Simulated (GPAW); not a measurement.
**Near-edge structure at the Ni K edge of TiNi (P-1)**

What does one-electron theory with a core hole give for the Ni K edge of TiNi (P-1)?

Method: X-ray absorption from dipole matrix elements to empty bands, plane-wave PAW LDA, in GPAW 26.7.0.

### Step 1. Starting point

Symmetry: P-1, No. 2, triclinic system. Conventional cell: a = 2.800 Å, b = 4.171 Å, c = 4.671 Å, α = 90.11°, β = 95.55°, γ = 90.02°. Ni has 7 Ti at 2.52 to 2.65 Å and 4 Ni at 2.66 to 2.80 Å nearest. Nearest to Ti lie 7 Ni at 2.52 to 2.65 Å and 2 Ti at 2.80 Å. Farther neighbours are not listed.

### Step 2. Ground state of the crystal

A plain self-consistent run shows whether there is a gap and which moments survive; both decide the set-up of the core-hole run.

Contents of scf.py:

```python
import numpy as np
from ase import Atoms
from ase.parallel import parprint, paropen
from gpaw import GPAW, PW, FermiDirac, Mixer, MixerDif, setup_paths
from gpaw.test import gen
setup_paths.insert(0, '.')
gen('Ni', name='nch1s', xcname='LDA', corehole=(1, 0, 0), write_xml=True)
from gpaw.mpi import world
world.barrier()

atoms = Atoms('Ni2Ti2',
    cell=[[2.799886, 0, 0],
     [-0.001309, 4.17108993, 0],
     [-0.451859, -0.00906499, 4.64906316]],
    scaled_positions=[[0.020959, 0.24946, 0.178047],
     [0.979041, 0.75054, 0.821953],
     [0.564608, 0.749553, 0.288322],
     [0.435392, 0.250447, 0.711678]],
    magmoms=[2.0, 2.0, 0.0, 0.0],
    pbc=True)
atoms.calc = calc = GPAW(legacy_gpaw=True, mode=PW(430, force_complex_dtype=True), xc='LDA', setups={0: 'nch1s'},
    kpts={'size': (7, 5, 5), 'gamma': True}, occupations=FermiDirac(0.05),
    charge=0, mixer=MixerDif(0.05, 8, 50), maxiter=150,
    convergence={'density': 0.0001, 'eigenstates': 1e-6}, txt='scf.txt')
energy = atoms.get_potential_energy() + calc.get_reference_energy()
ef = calc.get_fermi_level()
out = dict(energy=energy, fermi=ef, forces=atoms.get_forces().tolist(), magmoms=atoms.get_magnetic_moments().tolist())
parprint(f'all-electron energy {energy:.4f} eV, Fermi level {ef:.4f} eV')
ev = np.array([[calc.get_eigenvalues(k, s) for k in range(len(calc.get_ibz_k_points()))] for s in range(calc.get_number_of_spins())])
out['homo'], out['lumo'], out['counts'] = ev[ev < ef].max(), ev[ev > ef].min(), sorted(set((ev < ef).sum((0, 2)).tolist()))
out['filled'] = (ev[:, 0] < ef).sum(1).tolist()
import json
with paropen('out.json', 'w') as f:
    json.dump(out, f)
```

On the command line:

```
OMP_NUM_THREADS=1 mpirun -n 4 gpaw python scf.py
```

Numbers of over 12 decimals in the logs are rounded to 6 here.

The program printed:

```text
Input parameters:
  convergence: {density: 0.0001,
                eigenstates: 1e-06}
  kpts: {gamma: True,
         size: (7, 5, 5)}
  maxiter: 150
  mixer: {backend: pulay,
          beta: 0.05,
          method: difference,
          nmaxold: 8,
          weight: 50}
  mode: {ecut: 430.0,
         force_complex_dtype: True,
         name: pw}
  occupations: {fixmagmom: False,
                name: fermi-dirac,
                width: 0.05}
  setups: {0: nch1s}

Initialize ...

[... PAW data sets ...]

Reference energy: -128949.089858  # eV

Spin-polarized calculation.
Initial magnetic moment: 4.000000

[... convergence settings ...]
Symmetries present (total): 1
  [... symmetry matrices ...]

175 k-points: 7 x 5 x 5 Monkhorst-Pack grid
88 k-points in the irreducible part of the Brillouin zone
       k-points in crystal coordinates                weights
   0:     0.00000000    0.00000000    0.00000000          1/175
   1:     0.00000000    0.00000000    0.20000000          2/175
   2:     0.00000000    0.00000000    0.40000000          2/175
   3:     0.00000000    0.20000000   -0.40000000          2/175
   4:     0.00000000    0.20000000   -0.20000000          2/175
   5:     0.00000000    0.20000000    0.00000000          2/175
   6:     0.00000000    0.20000000    0.20000000          2/175
   7:     0.00000000    0.20000000    0.40000000          2/175
   8:     0.00000000    0.40000000   -0.40000000          2/175
   9:     0.00000000    0.40000000   -0.20000000          2/175
          ...
  87:     0.42857143    0.40000000    0.40000000          2/175

Wave functions: Plane wave expansion
  Cutoff energy: 430.000 eV
  Number of coefficients (min, max): 1082, 1116
  Pulay-stress correction: 0.000000 eV/Ang^3 (de/decut=0.000000)
  Using FFTW library
  Wavefunction extrapolation:
    Improved wavefunction reuse through dual PAW basis

Occupation numbers: Fermi-Dirac:
  width: 0.0500  # eV

Eigensolver
   Davidson(niter=2)

Densities:
  Coarse grid: 14*20*24 grid
  Fine grid: 28*40*48 grid
  Total Charge: 0.000000

Density mixing:
  Method: difference
  Backend: pulay
  Linear mixing parameter: 0.05
  old densities: 8
  Width of damping distribution: 1.1
  Damping of long wavelength oscillations: 50

[... Hamiltonian set-up ...]
Number of atoms: 4
Number of atomic orbitals: 50
Number of bands in calculation: 40
Number of valence electrons: 56
Bands to converge: occupied

... initialized

Initializing position-dependent things.

Density initialized from atomic densities
Creating initial wave functions:
  40 bands from LCAO basis set

               Ni

          Ti
            Ti

       Ni

Atomic positions and initial magnetic moments

Positions:
   0 Ni    -0.022096    1.038906    0.827752    ( 0.0000,  0.0000,  2.0000)
   1 Ni     2.368814    3.123119    3.821311    ( 0.0000,  0.0000,  2.0000)
   2 Ti     1.449576    3.123839    1.340427    ( 0.0000,  0.0000,  0.0000)
   3 Ti     0.897142    1.038186    3.308636    ( 0.0000,  0.0000,  0.0000)

Unit cell:
           periodic     x           y           z      points  spacing
  1. axis:    yes    2.799886    0.000000    0.000000    14     0.1991
  2. axis:    yes   -0.001309    4.171090    0.000000    20     0.2086
  3. axis:    yes   -0.451859   -0.009065    4.649063    24     0.1937

  Lengths:   2.799886   4.171090   4.670979
  Angles:   90.109455  95.551334  90.017981

Effective grid spacing dv^(1/3) = 0.2007

iter:   1   -34.054510                   +4.0060
iter:   2   -33.967999   -0.67  -1.46    +1.5865
iter:   3   -33.589106   -1.30  -1.51    +0.3837
iter:   4   -33.826960   -1.71  -1.58    +0.2803
iter:   5   -33.266215   -1.60  -1.68    +0.1682
iter:   6   -33.375941   -2.63  -1.97    +0.1090
iter:   7   -33.441471   -2.04  -1.98    +0.0327
iter:   8   -33.402842   -2.25  -2.14    +0.0252
iter:   9   -33.312170   -3.09  -2.16    +0.0161
iter:  10   -33.311704   -4.06  -2.90    +0.0034
iter:  11   -33.311236c  -4.61  -3.11    +0.0051
iter:  12   -33.310837c  -4.76  -3.27    +0.0034
iter:  13   -33.311054c  -5.41  -3.73    +0.0018
iter:  14   -33.310795c  -5.21  -3.59    +0.0006
iter:  15   -33.310794c  -6.36c -4.49c   +0.0003

Converged after 15 iterations.

Dipole moment: (0.000000, -0.000000, -0.000000) |e|*Ang

Total magnetic moment: (0.000000, 0.000000, 0.000285)
Local magnetic moments:
   0 Ni ( 0.000000,  0.000000,  0.000067)
   1 Ni ( 0.000000,  0.000000,  0.000067)
   2 Ti ( 0.000000,  0.000000,  0.000062)
   3 Ti ( 0.000000,  0.000000,  0.000062)

Energy contributions relative to reference atoms: (reference = -128949.089858)

Kinetic:        +12.735901
Potential:      -11.220787
External:        +0.000000
XC:             -35.060668
Entropy (-ST):   -0.037915
Local:           +0.253717
SIC:             +0.000000
--------------------------
Free energy:    -33.329752
Extrapolated:   -33.310794

Spin contamination: 0.000018 electrons
Showing only first 2 kpts
                      Up                     Down
 Kpt  Band  Eigenvalues  Occupancy  Eigenvalues  Occupancy
  0    26      8.13524    0.99999      8.13527    0.99999
  0    27      8.79695    0.12402      8.79706    0.12378
  0    28      8.81088    0.09679      8.81098    0.09662
  0    29      9.01140    0.00194      9.01145    0.00194

  1    26      7.96498    1.00000      7.96501    1.00000
  1    27      8.74631    0.28049      8.74642    0.28004
  1    28      8.79884    0.11998      8.79894    0.11977
  1    29      8.96799    0.00461      8.96803    0.00460

Fermi level: 8.69921

No gap
No difference between direct/indirect transitions

Forces in eV/Ang:
  0 Ni    0.06984    0.01065   -0.19013
  1 Ni   -0.06984   -0.01065    0.19013
  2 Ti    0.08246    0.00802   -0.25442
  3 Ti   -0.08246   -0.00802    0.25442
Scalar-relativistic atomic LDA calculation for Ni (Nickel, Z=28)
Core hole in 1s state (1s occupation: 2.0)
600 radial gridpoints.
|------------------------------------------------|
|------------------------------------------------|
[... the atom generator's iteration count ...]

Energy contributions:
-------------------------
Kinetic:    +1537.751258
XC:           -60.699976
Potential:  -2994.820198
-------------------------
Total:      -1517.768916

state      eigenvalue         ekin         rmax
-----------------------------------------------
1s^2.0 :  -301.035028   388.934024        0.035
2s^2.0 :   -35.997604    72.392377        0.205
2p^6.0 :   -31.023259    70.728959        0.165
3s^2.0 :    -4.059448    15.962886        0.640
3p^6.0 :    -2.618967    14.035345        0.646
3d^8.0 :    -0.335915     8.991402        0.627
4s^2.0 :    -0.215280     1.327822        2.220
4p^0.0 :    -0.049170     0.563687        3.144
-----------------------------------------------
(units: Bohr and Hartree)

Generating PAW setup
Kinetic energy of the core from tauc = 1391.507298
Cutoffs:
rc(s)=2.200
rc(p)=2.280
rc(d)=2.150
rc(vbar)=2.220
rc(comp)=2.180
rc(nct)=2.280

Kinetic energy of the core states: 1378.952329
Charge: 0.0
Core electrons: 12.0
Valence electrons: 16.0
Pseudo-core charge: 0.043714
Shape function alpha=2.104
Pseudo-electron charge 4.284307
state    eigenvalue         norm
--------------------------------
4s(2) :    -0.215280     1.060160
*s    :     0.784720
3p(6) :    -2.618967     0.052480
4p(0) :    -0.049170     1.003908
3d(8) :    -0.335915     0.225674
*d    :     0.664085
--------------------------------

Diagonalizing with gridspacing h=0.050

state   all-electron     PAW
-------------------------------
4s:      -0.215280    -0.215531
3p:      -2.618967    -2.619713
3d:      -0.335915    -0.336667
*f:                    0.071842
-------------------------------
all-electron energy -128982.4007 eV, Fermi level 8.6992 eV
```

It took 24 s on 4 MPI ranks of Intel Xeon 6975P-C (Granite Rapids), shared host; peak memory 0.28 GiB; 96 s of CPU time.

The mesh shows no gap, so the system is treated as a metal and the core electron is put at the Fermi level (neutral cell).

### Step 3. Supercell without a hole, the energy reference

The photon energy needs a difference of total energies, so the cell and mesh of the coming hole run are first run without a hole.

scf.py: that of step 2 with these lines changed.

```diff
@@ -10,14 +10,26 @@
 
-atoms = Atoms('Ni2Ti2',
-    cell=[[2.799886, 0, 0],
-     [-0.001309, 4.17108993, 0],
-     [-0.451859, -0.00906499, 4.64906316]],
-    scaled_positions=[[0.020959, 0.24946, 0.178047],
-     [0.979041, 0.75054, 0.821953],
-     [0.564608, 0.749553, 0.288322],
-     [0.435392, 0.250447, 0.711678]],
-    magmoms=[2.0, 2.0, 0.0, 0.0],
+atoms = Atoms('Ni8Ti8',
+    cell=[[-0.453168, 4.16202494, 4.64906316],
+     [-0.45055, -4.18015492, 4.64906316],
+     [5.147913, -0.00906499, 4.64906316]],
+    scaled_positions=[[0.20851375, 0.95905375, 0.0104795],
+     [0.70851375, 0.45905375, 0.0104795],
+     [0.45851375, 0.20905375, 0.5104795],
+     [0.95851375, 0.70905375, 0.5104795],
+     [0.54148625, 0.79094625, 0.4895205],
+     [0.04148625, 0.29094625, 0.4895205],
+     [0.79148625, 0.04094625, 0.9895205],
+     [0.29148625, 0.54094625, 0.9895205],
+     [0.3777855, 0.6282325, 0.282304],
+     [0.8777855, 0.1282325, 0.282304],
+     [0.6277855, 0.8782325, 0.782304],
+     [0.1277855, 0.3782325, 0.782304],
+     [0.3722145, 0.1217675, 0.217696],
+     [0.8722145, 0.6217675, 0.217696],
+     [0.6222145, 0.3717675, 0.717696],
+     [0.1222145, 0.8717675, 0.717696]],
+    magmoms=[2.0, 2.0, 2.0, 2.0, 2.0, 2.0, 2.0, 2.0, 0.0, 0.0, 0.0, 0.0, 0.0, 0.0, 0.0, 0.0],
     pbc=True)
 atoms.calc = calc = GPAW(legacy_gpaw=True, mode=PW(430, force_complex_dtype=True), xc='LDA', setups={0: 'nch1s'},
-    kpts={'size': (7, 5, 5), 'gamma': True}, occupations=FermiDirac(0.05),
+    kpts={'size': (3, 3, 3), 'gamma': True}, occupations=FermiDirac(0.1),
     charge=0, mixer=MixerDif(0.05, 8, 50), maxiter=150,
```

The program printed:

```text
Input parameters:
  convergence: {density: 0.0001,
                eigenstates: 1e-06}
  kpts: {gamma: True,
         size: (3, 3, 3)}
  maxiter: 150
  mixer: {backend: pulay,
          beta: 0.05,
          method: difference,
          nmaxold: 8,
          weight: 50}
  mode: {ecut: 430.0,
         force_complex_dtype: True,
         name: pw}
  occupations: {fixmagmom: False,
                name: fermi-dirac,
[...]
*s    :     0.784720
3p(6) :    -2.618967     0.052480
4p(0) :    -0.049170     1.003908
3d(8) :    -0.335915     0.225674
*d    :     0.664085
--------------------------------

Diagonalizing with gridspacing h=0.050

state   all-electron     PAW
-------------------------------
4s:      -0.215280    -0.215531
3p:      -2.618967    -2.619713
3d:      -0.335915    -0.336667
*f:                    0.071842
-------------------------------
all-electron energy -515929.6324 eV, Fermi level 8.6736 eV
[key lines of the parts left out:]
Converged after 17 iterations.
Dipole moment: (-0.000000, -0.000000, 0.000000) |e|*Ang
Free energy:   -133.556339
Fermi level: 8.67364
```

Wall time 2.2 min (4 MPI ranks); peak memory 0.71 GiB; 8.7 min of CPU time.

Reference energy: -515929.632 eV with the cores included.

[end of part 1 of 2]

[Banner, clock and machine lines of the logs are left out without a mark of their own.]

[Logs are printed without paths, hosts, clocks, repeated set-up lines and the standing remarks that a program may print on its own settings, such as how far it seeks lower states.]

[Hosts, paths, dates, database ids (printed as entryN), source tags and the programs' standing remarks are cut or masked in the printed files.]

[Lists of maxima count a maximum above −3 eV only where it reaches 4 % of the highest in the window and stands out from its surroundings by 2 % of it (1.5 % where it reaches 55 %); shoulders and weaker maxima are passed over, and of the rest the first, up to two pre-edge ones and the few strongest are named.]
